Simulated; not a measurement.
# How fast states decay through Sr4As2S

Aim: relax a made-up compound, Sr4As2S, and see how good a tunnel barrier it would be. It is built by putting S for O in the Sr4As2O structure of space group I4/mmm, with the volume rescaled by atomic radii. The parent structure comes from the Materials Project.

Method: PBE DFT, plane waves, PAW files, in the first sound run; inputs show where later runs differ.

Report form: the programs' logs are mostly left out.

The structure was built from a prototype and need not be the compound's stable phase.

### Step 1. Starting point

Symmetry: I4/mmm, No. 139, tetragonal system. Conventional cell: a = 4.932 Å, b = 4.932 Å, c = 16.598 Å, α = 90.00°, β = 90.00°, γ = 90.00°. Sr has 1 S at 2.88 Å and 5 As at 3.17 to 3.54 Å nearest. Nearest to Sr lie 2 S at 2.47 Å and 4 As at 3.34 Å. Nearest to As lie 9 Sr at 3.17 to 3.54 Å. Nearest to S lie 6 Sr at 2.47 to 2.88 Å. It derives from Sr4As2O. S for O in the Sr4As2O structure of space group I4/mmm. Farther neighbours and most contacts between anions are not listed.

### Step 2. Relaxing the new crystal

The substituted atoms don't fit the parent's cell, so cell and atoms relax together. A small smearing keeps the run stable in case the gap closes on the way.

Input file input.yaml:

```yaml
crystal:
  lattice:
    - [-2.4658419819, 2.4658419819, 8.2988523892]
    - [2.4658419819, -2.4658419819, 8.2988523892]
    - [2.4658419819, 2.4658419819, -8.2988523892]
  atoms:
    - { symbol: Sr, position: [0.67330947, 0.67330947, 0.0] }
    - { symbol: Sr, position: [0.32669053, 0.32669053, 0.0] }
    - { symbol: Sr, position: [0.5, 0.0, 0.5] }
    - { symbol: Sr, position: [0.0, 0.5, 0.5] }
    - { symbol: As, position: [0.86417392, 0.86417392, 0.0] }
    - { symbol: As, position: [0.13582608, 0.13582608, 0.0] }
    - { symbol: S, position: [0.5, 0.5, 0.0] }
kpoints:
  mp_grid: { grid: [6, 6, 6] }
scf:
  occupations: { method: gaussian, width: 0.03 }
hamiltonian:
  xc: pbe
output:
  forces: true
  stress: true
relax:
  f_tol: 0.02
  max_steps: 60
  cell: {}
```

The run is started by

```
dft run input.yaml --threads 2 --pin off --max-ram 4096MiB --backend cpu --events-out ev --progress --plain --runs-dir out
```

Run time: 40 s. Hardware: 2 threads of Arm Neoverse V2, shared host; peak memory 0.65 GiB.

Relaxation path:

```tsv
step	energy less that of the first step (eV)	largest force component (eV/Å)	pressure (GPa)	volume (Å³)
1	0.0000	0.9620	9.85	201.84
2	-1.2245	0.4241	3.25	223.52
3	-1.5256	0.0989	0.81	235.64
4	-1.5640	0.0396	0.13	240.07
5	-1.5648	0.0664	0.11	240.17
6	-1.5664	0.0085	0.01	240.93
7*	-1.5717	0.0085	0.04	240.93
```

Relaxation steps marked * repeat the geometry before them on a plane-wave basis chosen anew for their cell, so energy and pressure can jump there.

Forces are held to the 16 operations that the run works with; a distortion that breaks them can't arise in this run.

```tsv
conventional cell, symmetrised	before	after	change
a (Å)	4.932	5.418	+9.9 %
b (Å)	4.932	5.418	+9.9 %
c (Å)	16.598	16.417	-1.1 %
volume (Å³/atom)	28.83	34.42	+19.4 %
```

The atoms that moved most (Å, as changes of fractional coordinates times the final cell):

```tsv
atom	dx	dy	dz	length
Sr1	0.000	0.000	0.188	0.188
Sr2	0.000	0.000	-0.188	0.188
As5	0.000	0.000	0.093	0.093
As6	0.000	0.000	-0.093	0.093
```

This step gave:

- free energy: -24799.6498 eV
- Fermi energy: 6.633 eV
- pressure: 0.03990 GPa

The largest force component on a free atom ends at 0.0085 eV/Å.

### Step 3. The bulk crystal and its band edges

The energy window and the wavevectors of the next steps follow from the band edges, so these are searched first, off the mesh as well.

Input file input.yaml:

```yaml
crystal:
  lattice:
    - [-2.7088156393, 2.7088156393, 8.2086626561]
    - [2.7088156393, -2.7088156393, 8.2086626561]
    - [2.7088156393, 2.7088156393, -8.2086626561]
  atoms:
    - { symbol: Sr, position: [0.6847483109, 0.6847483109, 0.0] }
    - { symbol: Sr, position: [0.3152516891, 0.3152516891, 0.0] }
    - { symbol: Sr, position: [0.5, 0.0, 0.5] }
    - { symbol: Sr, position: [0.0, 0.5, 0.5] }
    - { symbol: As, position: [0.8698355896, 0.8698355896, 0.0] }
    - { symbol: As, position: [0.1301644104, 0.1301644104, 0.0] }
    - { symbol: S, position: [0.5, 0.5, 0.0] }
kpoints:
  mp_grid: { grid: [8, 8, 8] }
  band_path: { path: [VBM, CBM], npoints: 30 }
scf:
  occupations: { method: fixed }
hamiltonian:
  xc: pbe
output:
  eigenvalues: true
  write_potential: true
  write_density: true
  volumetric_format: npy
  elf: true
```

It took 27 s on 2 threads; peak memory 0.81 GiB.

This step gave:

- free energy: -24799.6509 eV
- Fermi energy: 6.446 eV
- gap on the k-mesh: 0.3728 eV
- gap on path: 0.3728 eV, by band count; negative where bands overlap
- direct gap on path: 0.3728 eV
- edge places on path: 0, 0 1/A along the path

Levels at VBM (eV): -3.55, -2.56, -2.56, -2.13, -0.90, -0.90, -0.30, -0.30, 0.00, 0.37, 1.21, 1.31, 1.85, 1.85, 2.02, 2.62, 2.95.

ELF in the ac plane of the conventional cell at fractional y = 0.000, with atoms of Sr and As and S within 0.2 Å of it. It is the smooth field of the valence electrons, not physical close to the nuclei.

Ten even steps from '0' (0.03) to '9' (0.84), each cell a mean:
```
443028967951134
888522455314788
357863100258864
357875211368864
888764101357888
332221000112233
886200000000488
289400000001895
886100000000378
321000000000123
998403677411689
379528846953894
589527967942896
876301455301577
331000000000023
897200000000598
389400000001895
774100000000267
444432100123444
788864211367887
247875201368863
568862000147875
887413677512688
331039846961123
```
Columns run along a (5.4 Å), rows up along c (16.4 Å), edges of the conventional cell, whose origin can differ from the input's. Atoms in or near the plane, at fractional coordinates: Sr at (0.00, 0.68), Sr at (0.00, 0.32), Sr at (0.50, 0.50), Sr at (0.50, 0.00), As at (0.00, 0.87), As at (0.00, 0.13), S at (0.00, 0.50).

Electrostatic potential energy in the ac plane of the conventional cell at fractional y = 0.000, with atoms of Sr and As and S within 0.2 Å of it. With pseudopotentials it is smooth inside the atoms' cores, unlike the true potential.

Ten even steps from '0' (-101 eV) to '9' (11 eV), each cell a mean:
```
999997312689999
999999888999999
988999999999989
988999999999989
899999999999999
999999999999999
468999999999874
016899999999840
568999999999975
999999999999999
899999877899998
668997200589976
678997312689976
999999888999999
999999999999999
258999999999863
016899999999840
678999999999986
999999999999999
889999999999998
998999999999889
988999999999989
999999877899999
999997200589999
```
Columns run along a (5.4 Å; values clipped at the 3rd and 97th percentile), rows up along c (16.4 Å), edges of the conventional cell, whose origin can differ from the input's. Atoms in or near the plane, at fractional coordinates: Sr at (0.00, 0.68), Sr at (0.00, 0.32), Sr at (0.50, 0.50), Sr at (0.50, 0.00), As at (0.00, 0.87), As at (0.00, 0.13), S at (0.00, 0.50).

Valence density in the ac plane of the conventional cell at fractional y = 0.000, with atoms of Sr and As and S within 0.2 Å of it. It is the smooth field of the valence electrons, not physical close to the nuclei.

Values in e/Å³, 24 rows by 15 columns, each cell a mean:
```
 0  0  0  0  0  1  2  2  2  1  0  0  0  0  0
 1  0  0  0  0  0  0  0  0  0  0  0  0  0  1
14  5  1  0  0  0  0  0  0  0  0  0  0  2 10
15  5  1  0  0  0  0  0  0  0  0  0  0  2 10
 1  0  0  0  0  0  0  0  0  0  0  0  0  0  1
 0  0  0  0  0  0  0  0  0  0  0  0  0  0  0
 2  1  1  0  0  0  0  0  0  0  0  0  0  1  2
 2  2  1  0  0  0  0  0  0  0  0  0  1  2  2
 2  1  0  0  0  0  0  0  0  0  0  0  0  1  2
 0  0  0  0  0  0  0  0  0  0  0  0  0  0  0
 1  1  0  0  0  0  1  1  1  0  0  0  0  0  1
 1  1  1  0  0  1  2  2  2  2  1  0  1  1  1
 1  1  1  0  0  1  2  2  2  1  0  0  0  1  1
 0  0  0  0  0  0  0  0  0  0  0  0  0  0  0
 0  0  0  0  0  0  0  0  0  0  0  0  0  0  0
 2  2  1  0  0  0  0  0  0  0  0  0  0  1  2
 2  2  1  0  0  0  0  0  0  0  0  0  1  2  2
 1  1  0  0  0  0  0  0  0  0  0  0  0  1  1
 0  0  0  0  0  0  0  0  0  0  0  0  0  0  0
 1  1  0  0  0  0  0  0  0  0  0  0  0  0  1
20  6  1  0  0  0  0  0  0  0  0  0  0  2 14
 8  3  1  0  0  0  0  0  0  0  0  0  0  1  6
 0  0  0  0  0  0  1  1  1  0  0  0  0  0  0
 0  0  0  0  0  1  2  2  2  2  1  0  0  0  0
```
Columns run along a (5.4 Å), rows up along c (16.4 Å), edges of the conventional cell, whose origin can differ from the input's. Atoms in or near the plane, at fractional coordinates: Sr at (0.00, 0.68), Sr at (0.00, 0.32), Sr at (0.50, 0.50), Sr at (0.50, 0.00), As at (0.00, 0.87), As at (0.00, 0.13), S at (0.00, 0.50).

The searched edges give 0.373 eV, as on the mesh.

### Step 4. Complex bands

This step: PBE DFT, plane waves, PAW files; complex bands by layer matching along the plane's normal.

The same crystal is laid in a cell whose first two vectors span the (001) plane (indices of the standard conventional cell, whose axes can be ordered otherwise than in the bulk input). At fixed energy and wavevector in the plane the solver finds all kz, real and complex. A few wavevectors are listed, (0, 0) and (0.5, 0) in units of the plane's reciprocal vectors; the slowest state needn't be among them.

Input file input.yaml:

```yaml
crystal:
  lattice:
    - [5.417631279, 0.0, 0.0]
    - [0.0, 5.417631279, 0.0]
    - [2.708815639, 2.708815639, 8.208662656]
  atoms:
    - { symbol: Sr, position: [0.3152516891, 0.3152516891, 0.3694966218] }
    - { symbol: Sr, position: [0.6847483109, 0.6847483109, 0.6305033782] }
    - { symbol: Sr, position: [0.0, 0.5, 0.0] }
    - { symbol: Sr, position: [0.5, 0.0, 0.0] }
    - { symbol: As, position: [0.1301644104, 0.1301644104, 0.7396711792] }
    - { symbol: As, position: [0.8698355896, 0.8698355896, 0.2603288208] }
    - { symbol: S, position: [0.5, 0.5, 0.0] }
kpoints:
  mp_grid: { grid: [6, 6, 6] }
scf:
  occupations: { method: fixed }
hamiltonian:
  xc: pbe
output:
  eigenvalues: true
  transmission:
    leads: [[0, 0]]
    kpoints: [[0.0, 0.0], [0.5, 0.0]]
    e_range: [-1.0, 1.37]
    de: 0.06
```

The job ended after 55 s (2 threads; peak memory 0.95 GiB; 89 s of CPU time).

Numbers from this step:

```yaml
free_energy: -24799.6498 eV
fermi_energy: 6.447 eV
gap_on_the_k_mesh: 0.3724 eV
level_to_which_the_leads_are_filled: 0.1862 eV from the Fermi level
decay_constant_at_the_filling_level_zone_centre: 0.04193 Å⁻¹
decay_constant_at_the_filling_level_slowest_listed_point: 0.0419 Å⁻¹
```

K parallel (0, 0); values up to 1.5 1/Å, a degenerate pair printed once or twice; energies at which all values exceed this have no row. The Im kz of the slowest decaying states by energy, zero at the highest filled level on the SCF mesh:

```tsv
energy (eV)	decay 1 (Å⁻¹)	decay 2 (Å⁻¹)	decay 3 (Å⁻¹)	decay 4 (Å⁻¹)
-1.000	0.175	0.191	0.515	0.623
-0.880	0.174	0.195	0.423	0.606
-0.760	0.208	0.359	0.589	0.594
-0.640	0.218	0.363	0.572	0.574
-0.520	0.224	0.341	0.553	0.555
-0.400	0.228	0.463	0.531	0.538
-0.280	0.0973	0.231	0.507	0.508
-0.160	0.199	0.231	0.483	0.502
-0.040	0.230	0.237	0.458	0.483
0.020	0.0185	0.229	0.248	0.444
0.080	0.0340	0.228	0.257	0.430
0.200	0.0419	0.224	0.269	0.400
0.260	0.0390	0.221	0.272	0.384
0.380	0.214	0.276	0.350	0.417
0.500	0.206	0.277	0.311	0.399
0.620	0.195	0.266	0.274	0.381
0.740	0.183	0.209	0.269	0.364
0.860	0.127	0.167	0.262	0.348
0.980	0.148	0.252	0.333	0.401
1.100	0.122	0.239	0.304	0.321
1.220	0.0834	0.224	0.309	0.578
1.340	0.0347	0.0466	0.0901	0.206
```

K parallel (0, 0). The Re kz of states that move upwards by energy, zero at the highest filled level on the SCF mesh:

```tsv
energy (eV)	channel 1 (Å⁻¹)	channel 2 (Å⁻¹)	channel 3 (Å⁻¹)
-1.000	-0.313	-	-
-0.880	-0.251	-	-
-0.760	-0.211	-	-
-0.640	-0.178	-	-
-0.580	-0.163	-	-
-0.460	-0.134	-	-
-0.340	-0.138	-0.138	-0.106
-0.220	-0.0782	-	-
-0.100	-0.0474	-	-
0.020	-	-	-
0.140	-	-	-
0.200	-	-	-
0.320	-	-	-
0.440	0.0408	-	-
0.560	0.0790	-	-
0.680	0.115	-	-
0.800	0.153	-	-
0.920	0.194	-	-
0.980	-0.269	0.216	-
1.100	-0.172	0.267	-
1.220	-0.0957	0.107	0.367
1.340	-	-	-
```

K parallel (0.5, 0); values up to 1.5 1/Å, a degenerate pair printed once or twice; energies at which all values exceed this have no row. Im kz of the slowest decaying states against energy, zero at the highest filled level on the SCF mesh:

```tsv
energy (eV)	decay 1 (Å⁻¹)	decay 2 (Å⁻¹)	decay 3 (Å⁻¹)	decay 4 (Å⁻¹)
-1.000	0.106	0.347	0.471	0.860
-0.880	0.130	0.477	0.844	1.14
-0.820	0.134	0.202	0.480	0.835
-0.700	0.131	0.285	0.486	0.818
-0.640	0.122	0.337	0.489	0.809
-0.520	0.0785	0.395	0.494	0.790
-0.460	0.414	0.497	0.781	1.10
-0.340	0.0864	0.443	0.501	0.761
-0.280	0.123	0.454	0.503	0.751
-0.160	0.163	0.472	0.508	0.729
-0.040	0.188	0.485	0.512	0.707
0.020	0.197	0.491	0.514	0.695
0.140	0.212	0.501	0.518	0.670
0.200	0.218	0.506	0.520	0.657
0.320	0.228	0.515	0.525	0.629
0.380	0.231	0.519	0.528	0.615
0.500	0.237	0.529	0.534	0.584
0.620	0.242	0.540	0.542	0.552
0.680	0.243	0.536	0.542	0.551
0.800	0.245	0.504	0.545	0.585
0.860	0.245	0.488	0.545	0.625
0.980	0.244	0.458	0.544	0.596
1.040	0.243	0.444	0.542	0.548
1.160	0.240	0.415	0.489	0.536
1.220	0.237	0.400	0.465	0.532
1.340	0.229	0.371	0.419	0.522
```

At the listed wavevectors the last open channel is at -0.04 eV and the next at +0.38 eV on the grid. At +0.20 eV, the grid energy nearest the filling level (the middle of the gap on the SCF mesh), the slowest state at the listed wavevectors decays with κ = 0.0419 Å⁻¹, its amplitude falling by e over 24 Å. Through 1 nm of this crystal that state's transmission falls by exp(−2 × 0.0419 Å⁻¹ × 10 Å) = 0.43.

### Step 5. Decay over the two-dimensional zone

The listed points could miss the slowest state, so one energy near mid-gap is solved on a mesh of 8×8.

input.yaml, as its differences from that of step 4:

```diff
@@ -21,6 +21,2 @@
   eigenvalues: true
-  transmission:
-    leads: [[0, 0]]
-    kpoints: [[0.0, 0.0], [0.5, 0.0]]
-    e_range: [-1.0, 1.37]
-    de: 0.06
+  transmission: { leads: [[0, 0]], kmesh: [8, 8], e_range: [0.19, 0.2], de: 0.05 }
```

Elapsed: 46 s, on 2 threads; peak memory 0.75 GiB; 82 s of CPU time.

Numbers from this step:

| Property | Result |
| --- | --- |
| least decay constant on the mesh | 0.042 Å⁻¹ |

Slowest decay constant (1/Å; 0 where a channel is open) over k1 and k2. At 0.1900 eV from the Fermi level.

Ten even steps from '_' (0.042) to '@' (0.263):
```
%%%%%%######%%%%
%%%%%%%%@@%%%%%%
%%##%%==--==%%##
####@@--__--@@##
%%##%%==--==%%##
%%%%%%%%@@%%%%%%
%%%%%%######%%%%
%%%%%%%%##%%%%%%
```
Columns: k1 (b1) from -0.5 to 0.375; rows upwards: k2 (b2) from -0.5 to 0.375.

The least value on the mesh is 0.042 Å⁻¹ at +0.19 eV. At that energy the listed points give about 0.0417 Å⁻¹ by interpolation, so the mesh holds no clearly slower state.

(Part 1 of 2 ends here.)

[Logs are printed without paths, hosts, clocks, repeated set-up lines and the standing remarks that a program may print on its own settings, such as how far it seeks lower states.]

[Hosts, paths, dates, database ids (printed as entryN), source tags and the programs' standing remarks are cut or masked in the printed files.]
